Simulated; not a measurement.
# Quasiparticle gap of CF/CF (chair bilayer), part 2 of 2

How far does one-shot GW move the PBEsol gap of CF/CF (chair bilayer)?

PBEsol, then G0W0 on it, plane waves, PAW. Known limits of the many-body steps: finite bands, screening cutoff and k mesh; no spin-orbit coupling in G0W0; screening cutoff under 40 eV in some runs.

So far. Step 2 (Relaxing the structure): The program's warnings for this run: xc potential rough in thin density. Step 3 (Bands along the symmetry lines): Over mesh and path the gap is 2.954 eV, direct, at k = Γ. The program's warnings for this run: xc potential rough in thin density.

## 4. The quasiparticle correction

G0W0 replaces the xc potential by a self-energy built once from the orbitals of the start. Levels are corrected in the window of bands that the input names, at points of the mesh.

This step: G0W0 on PBEsol, plane waves, PAW; PAW set soft_1.

File input.yaml:

```yaml
crystal:
  lattice:
    - [2.5775055562, 0.0, 0.0]
    - [-1.2887527781, 2.2321852901, 0.0]
    - [0.0, 0.0, 41.4]
  atoms:
    - { symbol: C, position: [0.3333333333, 0.6666666667, 0.435123484] }
    - { symbol: C, position: [0.6666666667, 0.3333333333, 0.4232093919] }
    - { symbol: F, position: [0.3333333333, 0.6666666667, 0.4680511874] }
    - { symbol: F, position: [0.6666666667, 0.3333333333, 0.3902742307] }
    - { symbol: C, position: [0.6666666667, 0.3333333333, 0.5767906081] }
    - { symbol: C, position: [0.0, 0.0, 0.564876516] }
    - { symbol: F, position: [0.6666666667, 0.3333333333, 0.6097257693] }
    - { symbol: F, position: [0.0, 0.0, 0.5319488126] }
  periodic: [true, true, false]
kpoints:
  mp_grid: { grid: [6, 6, 1] }
hamiltonian:
  xc: pbesol
  pseudopotentials: { kind: paw, paw: { folder: soft_1 }, xc_functional: pbe }
scf:
  occupations: { method: fixed }
  convergence: { dr2_threshold: 1.0e-10 }
gw:
  n_empty_bands: 220
  ecut_chi: 55.0
  qp_bands: [v2, c2]
  qp_kpoints: band_edges
  screening: { model: contour_deformation }
```

Launch:

```bash
$ dft run input.yaml --threads 4 --pin off --max-ram 17510MiB --backend cpu --events-out ev --progress --plain --runs-dir out
```

Numbers of over 12 decimals in the logs are rounded to 6 here.

What it wrote:

```text
[...]
Crystal: 8 atoms, lattice volume = 238.194 Å³
Basis set: ecut = 420 eV, 4765 PW (Γ)
Bands: 30, of which v1, the nominal top of the filled ones, is band 22 counted from 1 (21 counted from 0)
Symmetry: 12 space group operations
[...]
k-points: 7 of 36
[...]
SCF iter   1: F=—  HF=-4186.005769 eV  |F-HF|=—  |Δ(HF+E_count)|=         —  Δρ=6.63e-2  dr2=4.54e0  ethr=3.10e-3  ⟨swp⟩=6.3  Hψ=1156  notcnv=0  defer=40
[...]
SCF iter  11: F=-4184.542914 eV  HF=-4184.542914 eV  |F-HF|=5.73e-11  |Δ(HF+E_count)|=   1.10e-9  Δρ=1.65e-7  dr2=8.66e-11  ethr=1.00e-12  ⟨swp⟩=18.0  Hψ=1646  notcnv=0
SCF 1 converged in 11 iterations: F = -4184.542914 eV  dr2 = 8.66e-11
[...]
G₀W₀ screening: q 1/7
[... further progress lines ...]
SCF converged after 11 iterations
Free energy (F): -4184.542914 eV
[...]
Internal energy: -4184.542914 eV  (E = F + TS)
E sigma→0 (E₀):  -4184.542914 eV
Fermi energy:    -7.568048 eV
[...]
--- Band table (eV; the first three rows and the last of 7) ---
  k-point 0: bands = [... 18 lower, -7.5762, -7.5762, -7.5680, -7.5680, -4.6154, -4.3302, -0.1945, -0.1859, ... 4 higher]
  k-point 1: bands = [... 18 lower, -9.0623, -9.0459, -8.1342, -8.1200, -3.5081, -3.2703, 0.0122 (0.0122°), 0.0891 (0.0891°), ... 4 higher]
  k-point 2: bands = [... 18 lower, -11.0832, -11.0007, -8.8267, -8.8021, -2.5102, -2.4676, 0.6329, 0.8010, ... 4 higher]
  k-point 6: bands = [... 18 lower, -11.3862, -11.3214, -10.7229, -10.7229, 1.4102, 1.4120, 1.4120, 1.4226, ... 4 higher]
  ° read free of the cell's end (the report's vacuum.weakly_bound_levels)
  °? not known for the slab's own: over its row's bound_up_to_ev there, or no deeper under its free states than its continued_xc_part_ev in size
--- G₀W₀: contour deformation, 6 samples at zero and on the imaginary axis and 2 off it, 36 q-points, 220 empty bands' worth ---
  eigenvalues of the whole cell's RPA ε∞ on this k-mesh (on a slab, of 1 + 4πα/V) = 1.1630, 1.6220, 1.6220; static W/v taken at q = 0 is 0.692201
  gw.qp_kpoints: band_edges: 4 of 7 stored k-points solved, in 1 pass; an edge of the gap read off the rows below is read off those points alone
    valence top: of the k-points left out ik 4 came nearest to being solved in a further pass, in band 22 (counted from 1, as in the quasiparticle table): it holds the edge there only if its correction is more favourable than any solved in that band by at least 1.594 eV; those differ by 0.648 eV
    conduction bottom: of the k-points left out ik 4 came nearest to being solved in a further pass, in band 23 (counted from 1, as in the quasiparticle table): it holds the edge there only if its correction is more favourable than any solved in that band by at least 2.575 eV; those differ by 0.148 eV
    ik  band        ε_KS         Σx   Σc(E_QP)       V_xc       Z   E_QP_lin       E_QP  E_QP is
     0    21     -7.5680   -25.6122     3.3426   -21.0446  0.8321    -8.8061    -8.7930  root
     0    22     -7.5680   -25.6122     3.3426   -21.0446  0.8321    -8.8061    -8.7930  root
     0    23     -4.6154   -11.0780    -3.5865   -16.7525  0.8513    -2.4847    -2.5273  root
     0    24     -4.3302   -11.5531    -3.6246   -17.3758  0.8480    -2.0798    -2.1321  root
     1    21     -8.1342   -26.8738     3.7699   -21.6362  0.8276    -9.6229    -9.6018  root
     1    22     -8.1200   -26.9258     3.7762   -21.6813  0.8276    -9.6093    -9.5882  root
     1    23     -3.5081   -11.4814    -3.7058   -17.4065  0.8464    -1.2338    -1.2888  root
     1    24     -3.2703   -11.7808    -3.7619   -17.8555  0.8436    -0.8911    -0.9575  root
     2    21     -8.8267   -28.5006     4.3503   -22.3756  0.8216   -10.6373   -10.6015  root
     2    22     -8.8021   -28.5760     4.3578   -22.4444  0.8217   -10.6114   -10.5758  root
     2    23     -2.5102   -10.3961    -3.9599   -16.5922  0.8434    -0.2152    -0.2740  root
     2    24     -2.4676   -10.3583    -3.9747   -16.5806  0.8431    -0.1597    -0.2199  root
     3    21     -9.0785   -28.9931     4.5438   -22.5744  0.8196   -10.9953   -10.9534  root
     3    22     -9.0495   -29.0755     4.5513   -22.6514  0.8196   -10.9639   -10.9223  root
     3    23     -2.2345    -8.8770    -4.1057   -15.1085  0.8456    -0.0582    -0.1086  root
     3    24     -2.2164    -8.8943    -4.1038   -15.1210  0.8454    -0.0431    -0.0935  root
```

Run time: 25 s. Hardware: 4 threads of Arm Neoverse V2, shared host; peak memory 1.1 GiB.

Numbers from this step:

```
bands summed                                    : 242
plane waves in the screening matrix             : 249
q-points in the mesh                            : 36
G0W0 gap over the corrected points              : 6.266 eV
k of the valence top                            : 0, 0, 0
k of the conduction bottom                      : 0, 0, 0
starting gap on the mesh                        : 2.953 eV
Z at the valence top                            : 0.8321
Z at the conduction bottom                      : 0.8513
least direct G0W0 gap over the corrected points : 6.266 eV
```

Over 4 of 7 irreducible mesh points the G0W0 gap is 6.266 eV, direct, at k = Γ. The PBEsol gap of this run on the mesh is 2.953 eV. The two states that bound the G0W0 gap lie that far apart at the start, so the correction of the gap is 6.266 − 2.953 = +3.313 eV. The start of this run differs from the step before in mesh (9×9×1 and 6×6×1).

Labels follow the order of the start: v1 is the top filled band, c1 the lowest empty one; levels that stay degenerate share a row, the window can cut a multiplet, doubted levels are not marked in this list, bands outside the window were not corrected, and the list may be a part of the corrected levels. Levels before and after the correction, in eV, zero at the valence-band top of each column:

```csv
,conduction bottom,valence top
Kohn-Sham,2.95,0.00
G0W0,6.27,0.00
```

|  | level | occupation | energy (eV) |
| --- | --- | --- | --- |
| Kohn-Sham | Γ v2-v1 | 2 | 0.000 |
| Kohn-Sham | Γ c1 | 0 | 2.953 |
| Kohn-Sham | Γ c2 | 0 | 3.238 |
| G0W0 | Γ v2-v1 | 2 | 0.000 |
| G0W0 | Γ c1 | 0 | 6.266 |
| G0W0 | Γ c2 | 0 | 6.661 |

The parts of the quasiparticle energy for the two states that bound the G0W0 gap, in eV on the run's own scale (QP = start + Σx + Σc − Vxc, with Σc at the quasiparticle energy):

| edge | k | band | start | Σx | Σc | Vxc | Z | QP |
| --- | --- | --- | --- | --- | --- | --- | --- | --- |
| valence top | Γ | 21 | −7.568 | −25.612 | 3.343 | −21.045 | 0.832 | −8.793 |
| conduction bottom | Γ | 23 | −4.615 | −11.078 | −3.587 | −16.753 | 0.851 | −2.527 |

## 5. The runs together

Each gap is the least one over the points named; times are wall times on shared hosts, not benchmarks. A G0W0 time includes the run's own self-consistent start. Rows marked * are further runs, not shown as steps, whose inputs differ from the G0W0 step on the same start in the columns given; solver thresholds can differ too.

| level | mesh | files, cutoff | bands summed, screening | points | gap (eV) | valence top | conduction bottom | least direct gap (eV) | time |
| --- | --- | --- | --- | --- | --- | --- | --- | --- | --- |
| PBEsol | 9×9×1 | soft_1 PAW, 420 eV | - | mesh and path | 2.954 | Γ | Γ | 2.954 | 2.9 s |
| G0W0@PBEsol* | 6×6×1 | soft_1 PAW, 420 eV | 110, 30 eV | 4 of 7 irreducible mesh points | 6.637 | Γ | Γ | 6.637 | 10 s |
| G0W0@PBEsol | 6×6×1 | soft_1 PAW, 420 eV | 242, 55 eV | 4 of 7 irreducible mesh points | 6.266 | Γ | Γ | 6.266 | 25 s |

## 6. Results

```yaml
pbesol_gap_over_mesh_and_path: 2.954 eV, direct, at k = Γ
g0w0_pbesol_gap_over_4_of_7_irreducible_mesh_points: 6.266 eV, direct, at k = Γ
gw_settings: 6×6×1 mesh, 220 empty bands, screening to 55 eV, PAW set soft_1 files
known_limits: finite bands, screening cutoff and k mesh; no spin-orbit coupling in G0W0; screening cutoff under 40 eV in some runs
```

**Reading.** Over 4 of 7 irreducible mesh points the G0W0 gap is 6.266 eV, direct, at k = Γ. The PBEsol gap of this run on the mesh is 2.953 eV. The two states that bound the G0W0 gap lie that far apart at the start, so the correction of the gap is 6.266 − 2.953 = +3.313 eV. The valence state moves by −8.793 − (−7.568) = −1.225 eV and the conduction state by −2.527 − (−4.615) = +2.088 eV, on the run's own scale; with 110 bands the edge states move by −1.342 and +2.343 eV, so the split between the edges depends on the bands and cutoff. Both edges that PBEsol shows over mesh and path lie at k points where levels were corrected. Levels at other points were not corrected, so a lower G0W0 gap elsewhere in the zone is not ruled out. From 110 bands and 30 eV to 242 bands and 55 eV the gap moves by 6.266 − 6.637 = −0.371 eV; bands and screening cutoff rise together, so their parts are not told apart. Two runs can't test a law of convergence, so the limit is not known. The G0W0 runs are scalar-relativistic. No pair of G0W0 runs that differ in the mesh alone is shown (6×6×1 is a supercell whose nearest images lie 15 Å apart), so the error from the mesh is not known here. G0W0 is shown with one set of atomic data (soft_1 PAW), so the error from the files is not known here. A screening cutoff under 40 eV is crude: G0W0@PBEsol with 110 bands at 30 eV.

[Paths, hosts, dates, memory and timing lines, banners, echoed tables and standing remarks are left out of the program output.]

[Logs are printed without paths, hosts, clocks, repeated set-up lines and the standing remarks that a program may print on its own settings, such as how far it seeks lower states.]

[Runs of the session that timed out or met a known fault of the program may be left out.]

[Cells called generated may have been cut or substituted from an entry of the Crystallography Open Database or the Materials Project.]

[Hosts, paths, dates, database ids (printed as entryN), source tags and the programs' standing remarks are cut or masked in the printed files.]
